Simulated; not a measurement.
# Metal on semiconductor: SiC/NbC, part 5 of 5

Aim: where the metal's Fermi level sits in the semiconductor's gap in SiC/NbC, and what the stack passes. The semiconductor is SiC zinc blende(111), undoped, with its far face capped by hydrogen, and the metal is NbC rock salt(111), in direct contact. After relaxation the nearest pair at the metal is Nb–Si at 3.01 Å, at a slant. The common net has a side of 3.097 Å, which strains the semiconductor by +0.0 % and the metal by -2.7 %, against typed lattice constants near PBE's. The first steps treat the bulk crystals alone.

PBE DFT, plane waves, PAW files (the session's first sound run).

So far. Step 6 (The contact's transmission, atomic planes in the …): The semiconductor's channels close between -0.85 and +0.60 eV. In the worse lead the potential repeats within 74 meV, which the program flags as too much for a lead, so the metal lead, which has this step, is on the short side. At one or more of this run's solves the program warned of density in the dipole ramp over its bound, where dipole, forces and levels can be off.

**8. A check of the settings**

This step: PBE DFT, plane waves, PAW files; ballistic transmission by layer matching between semi-infinite leads; changed: kpoints.mp_grid.grid = [12, 11, 2].

The setting was drawn as a possible misstep, on purpose. Where the input is shown as a difference, that is against the step before, not the twin.

input.yaml reads:

```yaml
crystal:
  lattice:
    - [3.097, 0.0, 0.0]
    - [-1.5485, 2.6820806755, 0.0]
    - [0.0, 0.0, 56.6936776116]
  atoms:
    - { symbol: C, position: [0.66666667, 0.33333333, 0.1428730741] }
    - { symbol: Si, position: [0.0, 0.0, 0.1540226301] }
    - { symbol: C, position: [0.0, 0.0, 0.1874754449] }
    - { symbol: Si, position: [0.33333333, 0.66666667, 0.1986250009] }
    - { symbol: C, position: [0.33333333, 0.66666667, 0.2320778157] }
    - { symbol: Si, position: [0.66666667, 0.33333333, 0.2432273717] }
    - { symbol: C, position: [0.66666667, 0.33333333, 0.2766801865] }
    - { symbol: Si, position: [0.0, 0.0, 0.2878297425] }
    - { symbol: C, position: [0.0, 0.0, 0.3212825573] }
    - { symbol: Si, position: [0.33333333, 0.66666667, 0.3324321133] }
    - { symbol: C, position: [0.33333333, 0.66666667, 0.3658849281] }
    - { symbol: Si, position: [0.66666667, 0.33333333, 0.3770344841] }
    - { symbol: C, position: [0.66666667, 0.33333333, 0.4104814061] }
    - { symbol: Si, position: [0.0, 0.0, 0.4216315065] }
    - { symbol: C, position: [0.0, 0.0, 0.4550838697] }
    - { symbol: Si, position: [0.33333333, 0.66666667, 0.4662351858] }
    - { symbol: C, position: [0.33333333, 0.66666667, 0.4997029889] }
    - { symbol: Si, position: [0.66666667, 0.33333333, 0.5108346594] }
    - { symbol: C, position: [0.66666667, 0.33333333, 0.5443416135] }
    - { symbol: Si, position: [0.0, 0.0, 0.5566046659] }
    - { symbol: Nb, position: [0.33333333, 0.66666667, 0.5992320524] }
    - { symbol: C, position: [0.66666667, 0.33333333, 0.6206082742] }
    - { symbol: Nb, position: [0.0, 0.0, 0.6442470068] }
    - { symbol: C, position: [0.33333333, 0.66666667, 0.6674752503] }
    - { symbol: Nb, position: [0.66666667, 0.33333333, 0.6907034939] }
    - { symbol: C, position: [0.0, 0.0, 0.7139317374] }
    - { symbol: Nb, position: [0.33333333, 0.66666667, 0.7371599809] }
    - { symbol: C, position: [0.66666667, 0.33333333, 0.7603882245] }
    - { symbol: Nb, position: [0.0, 0.0, 0.783616468] }
    - { symbol: C, position: [0.33333333, 0.66666667, 0.8068447116] }
    - { symbol: Nb, position: [0.66666667, 0.33333333, 0.8300729551] }
    - { symbol: C, position: [0.0, 0.0, 0.8533011986] }
    - { symbol: Nb, position: [0.33333333, 0.66666667, 0.8765294422] }
    - { symbol: H, position: [0.66666667, 0.33333333, 0.1234705578] }
kpoints:
  mp_grid: { grid: [12, 11, 2] }
scf:
  occupations: { method: fermi_dirac, width: 0.1 }
  max_iter: 150
hamiltonian:
  xc: pbe
efield:
  axis: 3
  dipole_correction: true
output:
  transmission:
    kmesh: [18, 18]
    e_range: [-2.5, 2.5]
    de: 0.05
    leads: [[5, 7], [26, 28]]
  dos: { projected: true, e_range: [-6, 5], de: 0.05 }
  write_potential: true
  write_density: true
  volumetric_format: npy
```

On the command line:

```
$ dft run input.yaml --threads 4 --pin off --max-ram 10240MiB --backend cpu --events-out ev --progress --plain --runs-dir out
```

Numbers of over 12 decimals in the logs are rounded to 6 here.

What it wrote:

```text
Warning: crystal.symmetry: narrowed to the stabiliser of the k-point mesh — unitary ops 6 → 1; excluded 5 operations that carry a point of the 12×11×2 mesh (shift [0, 0, 0]) off the mesh (the run samples exactly the mesh kpoints.mp_grid names, as under crystal.symmetry.detect: false, and its converged state has the mesh's symmetry, not the crystal's; ε∞, the Born charges and the force constants of a linear response (`dielectric:` by the response, `phonons.method: dfpt`) are averaged over those of the crystal's operations that the state keeps within a tolerance, where `mesh_tensors`, `unaveraged_element` or `gamma_mean_max_change_ev_ang2` stands beside them; [rest of the remark cut]
Engine: dft, aarch64-unknown-linux-gnu
Pseudopotentials: kind: paw
Pseudopotential: C, paw, valence charge 4, recommended cutoff 420 eV (normal), C.paw
Pseudopotential: Si, paw, valence charge 4, recommended cutoff 420 eV (normal), Si.paw
Pseudopotential: Nb, paw, valence charge 13, recommended cutoff 420 eV (normal), Nb.paw
Pseudopotential: H, paw, valence charge 1, recommended cutoff 420 eV (normal), H.paw
Functional definition: PBE
  parameter kappa = 0.804
  parameter beta = 0.066725
  exchange = pbe_x(kappa = kappa, mu = beta*pi^2/3)
  correlation = pbe_c(beta = beta)
Crystal: 34 atoms, lattice volume = 470.921 Å³
Basis set: ecut = 420 eV, 9177 PW (Γ)
Bands: 132, of which v1, the nominal top of the filled ones, is band 98 counted from 1 (97 counted from 0)
Symmetry: 1 space group operations
k-points: 134 of 264 (time reversal used)
Non-local potential: C, projectors of the file, l = 0: 2, l = 1: 2, l = 2: 1
Non-local potential: Si, projectors of the file, l = 0: 2, l = 1: 2, l = 2: 2
Non-local potential: Nb, projectors of the file, l = 0: 3, l = 1: 2, l = 2: 2, l = 3: 1
Non-local potential: H, projectors of the file, l = 0: 2, l = 1: 1
PAW form: soft (Blöchl's): semilocal exchange-correlation on the pseudo side does not see the compensation charge
PAW one-centre angular grid: C, 110 points (default); XC on 64 Gauss nodes
PAW one-centre angular grid: Si, 110 points (default); XC on 64 Gauss nodes
PAW one-centre angular grid: Nb, 590 points (default); XC on 64 Gauss nodes
PAW one-centre angular grid: H, 110 points (default); XC on 64 Gauss nodes
Initial density: superposition of atomic densities (neutral atoms: chi_scale 0, normalization atom), corrected by the library's trained network
Initial wavefunctions: pseudopotential atomic-orbital guess
Functional: x = pbe(κ = 0.804, μ = 0.219515), c = pbe(β = 0.066725)
SCF iter   1: F=—  HF=-42264.199856 eV  |F-HF|=—  |Δ(HF+E_count)|=         —  Δρ=6.84e-3  dr2=8.04e0  ethr=1.77e-3  p=-0.120 e·Å  D=-4.62e-2 V/Å  ΔV_dip=2.62 eV  dr2_dipole=5.70e-1  V_vac-E_F(+/−)=4.73/2.10 eV  ⟨swp⟩=10.2  Hψ=98182  notcnv=0  defer=641
[...]
preconditioner: auto → LDOS  [metal: Δε(μ)=0.012 eV  Ē_g=9.253 eV  σ=0.100 eV  W_gap=0.03  n_scr=72 (ndim 8)  ℏωp=20.2 eV  f_vac=0.205  D(μ)=6.86/eV (n_scr^D=28)  β→1.0]
SCF iter   2: F=—  HF=-42264.392095 eV  |F-HF|=—  |Δ(HF+E_count)|=   1.92e-1  Δρ=8.60e-3  dr2=7.08e0  ethr=1.77e-3  p=0.037 e·Å  D=1.44e-2 V/Å  ΔV_dip=-0.81 eV  dr2_dipole=8.65e0  V_vac-E_F(+/−)=4.62/5.46 eV  ⟨swp⟩=3.0  Hψ=26443  notcnv=0  defer=1338
SCF iter   3: F=—  HF=-42264.148812 eV  |F-HF|=—  |Δ(HF+E_count)|=   2.43e-1  Δρ=4.08e-3  dr2=7.89e-1  ethr=1.77e-3  p=-0.013 e·Å  D=-4.93e-3 V/Å  ΔV_dip=0.28 eV  dr2_dipole=1.40e-2  V_vac-E_F(+/−)=4.66/4.40 eV  ⟨swp⟩=2.0  Hψ=19554  notcnv=0  defer=1294
SCF iter   4: F=—  HF=-42264.068051 eV  |F-HF|=—  |Δ(HF+E_count)|=   8.08e-2  Δρ=1.78e-3  dr2=1.78e-1  ethr=4.03e-4  p=-0.046 e·Å  D=-1.75e-2 V/Å  ΔV_dip=0.99 eV  dr2_dipole=2.39e-2  V_vac-E_F(+/−)=4.66/3.69 eV  ⟨swp⟩=2.4  Hψ=24512  notcnv=0  defer=1314
SCF iter   5: F=—  HF=-42264.071778 eV  |F-HF|=—  |Δ(HF+E_count)|=   3.73e-3  Δρ=1.09e-3  dr2=9.05e-2  ethr=9.07e-5  p=-0.094 e·Å  D=-3.63e-2 V/Å  ΔV_dip=2.06 eV  dr2_dipole=5.31e-2  V_vac-E_F(+/−)=4.65/2.62 eV  ⟨swp⟩=2.8  Hψ=40235  notcnv=0  defer=1316
SCF iter   6: F=—  HF=-42264.058402 eV  |F-HF|=—  |Δ(HF+E_count)|=   1.34e-2  Δρ=4.14e-4  dr2=1.12e-2  ethr=4.62e-5  p=-0.081 e·Å  D=-3.10e-2 V/Å  ΔV_dip=1.76 eV  dr2_dipole=2.53e-2  V_vac-E_F(+/−)=4.64/2.91 eV  ⟨swp⟩=2.3  Hψ=28525  notcnv=0  defer=1294
SCF iter   7: F=—  HF=-42264.058952 eV  |F-HF|=—  |Δ(HF+E_count)|=   5.49e-4  Δρ=2.90e-4  dr2=9.21e-3  ethr=5.73e-6  p=-0.085 e·Å  D=-3.25e-2 V/Å  ΔV_dip=1.84 eV  dr2_dipole=2.27e-2  V_vac-E_F(+/−)=4.63/2.82 eV  ⟨swp⟩=2.0  Hψ=23392  notcnv=0  defer=1224
SCF iter   8: F=—  HF=-42264.059118 eV  |F-HF|=—  |Δ(HF+E_count)|=   1.66e-4  Δρ=2.09e-4  dr2=9.44e-3  ethr=4.70e-6  p=-0.085 e·Å  D=-3.25e-2 V/Å  ΔV_dip=1.84 eV  dr2_dipole=2.05e-2  V_vac-E_F(+/−)=4.62/2.80 eV  ⟨swp⟩=1.0  Hψ=16156  notcnv=0  defer=1223
SCF iter   9: F=—  HF=-42264.058963 eV  |F-HF|=—  |Δ(HF+E_count)|=   1.55e-4  Δρ=1.82e-4  dr2=9.29e-3  ethr=4.70e-6  p=-0.083 e·Å  D=-3.20e-2 V/Å  ΔV_dip=1.82 eV  dr2_dipole=1.93e-2  V_vac-E_F(+/−)=4.61/2.82 eV  ⟨swp⟩=1.0  Hψ=16146  notcnv=0  defer=1223
[...]
SCF iter  16: F=—  HF=-42264.056591 eV  |F-HF|=—  |Δ(HF+E_count)|=   5.27e-4  Δρ=2.24e-5  dr2=2.41e-5  ethr=3.94e-8  p=-0.055 e·Å  D=-2.11e-2 V/Å  ΔV_dip=1.20 eV  dr2_dipole=2.62e-6  V_vac-E_F(+/−)=4.60/3.43 eV  ⟨swp⟩=2.0  Hψ=19693  notcnv=0  defer=1223
SCF iter  17: F=—  HF=-42264.056591 eV  |F-HF|=—  |Δ(HF+E_count)|=   2.19e-7  Δρ=1.21e-5  dr2=9.02e-6  ethr=1.23e-8  p=-0.055 e·Å  D=-2.11e-2 V/Å  ΔV_dip=1.19 eV  dr2_dipole=1.60e-6  V_vac-E_F(+/−)=4.60/3.43 eV  ⟨swp⟩=2.0  Hψ=19511  notcnv=0  defer=1224
SCF iter  18: F=—  HF=-42264.056591 eV  |F-HF|=—  |Δ(HF+E_count)|=   1.12e-7  Δρ=6.39e-6  dr2=2.42e-6  ethr=4.60e-9  p=-0.055 e·Å  D=-2.11e-2 V/Å  ΔV_dip=1.19 eV  dr2_dipole=5.44e-7  V_vac-E_F(+/−)=4.60/3.43 eV  ⟨swp⟩=2.0  Hψ=19578  notcnv=0  defer=1225
SCF iter  19: F=—  HF=-42264.056591 eV  |F-HF|=—  |Δ(HF+E_count)|=   8.19e-9  Δρ=3.42e-6  dr2=4.85e-7  ethr=1.23e-9  p=-0.055 e·Å  D=-2.11e-2 V/Å  ΔV_dip=1.19 eV  dr2_dipole=1.04e-8  V_vac-E_F(+/−)=4.59/3.43 eV  ⟨swp⟩=2.0  Hψ=19815  notcnv=0  defer=1225
```

Run time: 10 min. Hardware: 4 threads of Arm Neoverse V1, shared host; peak memory 5.4 GiB.

Residual by cycle:

cycle, log10 residual and a bar from the least value:
```
        1        0.9 ##############################
        3       -0.1 ##########################
        4       -0.7 #######################
        6       -1.9 ##################
        8       -2.0 ##################
        9       -2.0 ##################
       11       -2.4 ################
       12       -2.6 ###############
       14       -3.7 ###########
       16       -4.6 #######
       17       -5.0 #####
       19       -6.3
```

The run was cut off at its time limit.

After 19 cycles the residual stands at 4.8e-7.

The fault put into the input: a mesh that breaks the symmetry (kpoints.mp_grid.grid = [12, 11, 2]).

**9. Results**

```yaml
valence_edge_of_the_semiconductor_lead_against_the_fermi_level_6_planes: -0.80 eV
conduction_edge_of_the_semiconductor_lead_against_the_fermi_level_6_planes: +0.60 eV
valence_edge_of_the_semiconductor_lead_against_the_fermi_level_10_planes: -0.85 eV
conduction_edge_of_the_semiconductor_lead_against_the_fermi_level_10_planes: +0.60 eV
valence_edge_of_the_semiconductor_lead_against_the_fermi_level_pbesol: -0.75 eV
conduction_edge_of_the_semiconductor_lead_against_the_fermi_level_pbesol: +0.55 eV
```

In words: The metal's Fermi level lies in the gap of the semiconductor, 0.60 eV under the first conduction channel and 0.80 eV over the last valence one, as read in the lead, away from the contact; bands can bend on the way there. The edges are read from the typed mesh and energy grid, to 0.05 eV at best. Adding 4 atomic planes to the layer under the metal moves the conduction edge by +0.00 eV, about one grid step or less. PBEsol moves the edges to -0.75 and +0.55 eV, 1.30 eV apart on the grid against 1.40 eV. The semiconductor is undoped and only a few nanometres thick, with its far face capped by hydrogen. A semilocal functional narrows gaps, and the two barriers add up to the gap, so their sum is too small. No spin-orbit coupling, phonons, disorder or image charges enter; the interfaces are ordered, one cell wide and lattice-matched by strain. Semilocal gaps are too small, which can bring a band edge of the barrier nearer to the Fermi level than it is.

[Logs are printed without paths, hosts, clocks, repeated set-up lines and the standing remarks that a program may print on its own settings, such as how far it seeks lower states.]

[Hosts, paths, dates, database ids (printed as entryN), source tags and the programs' standing remarks are cut or masked in the printed files.]
